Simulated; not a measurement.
Computed results, one entry a study.

```json
{"subject": "2H-CrSTe bilayer (2H stacking) in a perpendicular field", "lattice_ang": [[3.1878, -0.0, -0.0], [-1.5939, 2.7607, -0.0], [0.0, 0.0, 27.2311]], "atoms": [["Te", 0.3333, 0.6667, 0.3305], ["Cr", 0.0, 1.0, 0.397], ["S", 0.3333, 0.6667, 0.4464], ["Te", 1.0, 1.0, 0.5532], ["Cr", 0.3333, 0.6667, 0.6202], ["S", 1.0, 1.0, 0.6695]], "method": "plane-wave DFT, PBEsol-D3(BJ), built-in PAW (and 3 further levels or steps)", "program": "unnamed code", "settings_of_one_run": "cutoff 420 eV, 18×18×1 k-mesh, smearing width 0.05 eV, 2 layers, stack 2H-CrSTe bilayer (2H stacking)", "cost": "10 runs, 5.2 min in all on 4 threads of Intel Xeon Platinum 8488C (Sapphire Rapids), shared host (the runs of this entry)", "notes": "The program’s warnings: xc potential rough in thin density. There is no gap over 0.03 eV, with or without the field. The main runs have no spin polarisation; a magnetic state could lie lower and would change these results. The field series itself is without spin-orbit coupling.", "results": {"gap_without_field": "none", "work_function_upper_face": "5.72 eV", "step_between_the_vacuum_levels": "1.96 eV", "equivalent_conductor_thickness_atoms_held": "11.8 Å", "largest_split_over_2k_that_stays_linear_in_k_at_0_v_a": "0.0864 eV Å", "largest_split_over_2k_that_stays_linear_in_k_at_0p3_v_a": "0.0849 eV Å"}}
```

[Logs are printed without paths, hosts, clocks, repeated set-up lines and the standing remarks that a program may print on its own settings, such as how far it seeks lower states.]

[Hosts, paths, dates, database ids (printed as entryN), source tags and the programs' standing remarks are cut or masked in the printed files.]

[Maps of the electrostatic potential energy from the program leave out the sawtooth potential of an applied field or a dipole correction, so their vacuum need not be flat; planar profiles and work functions include it.]
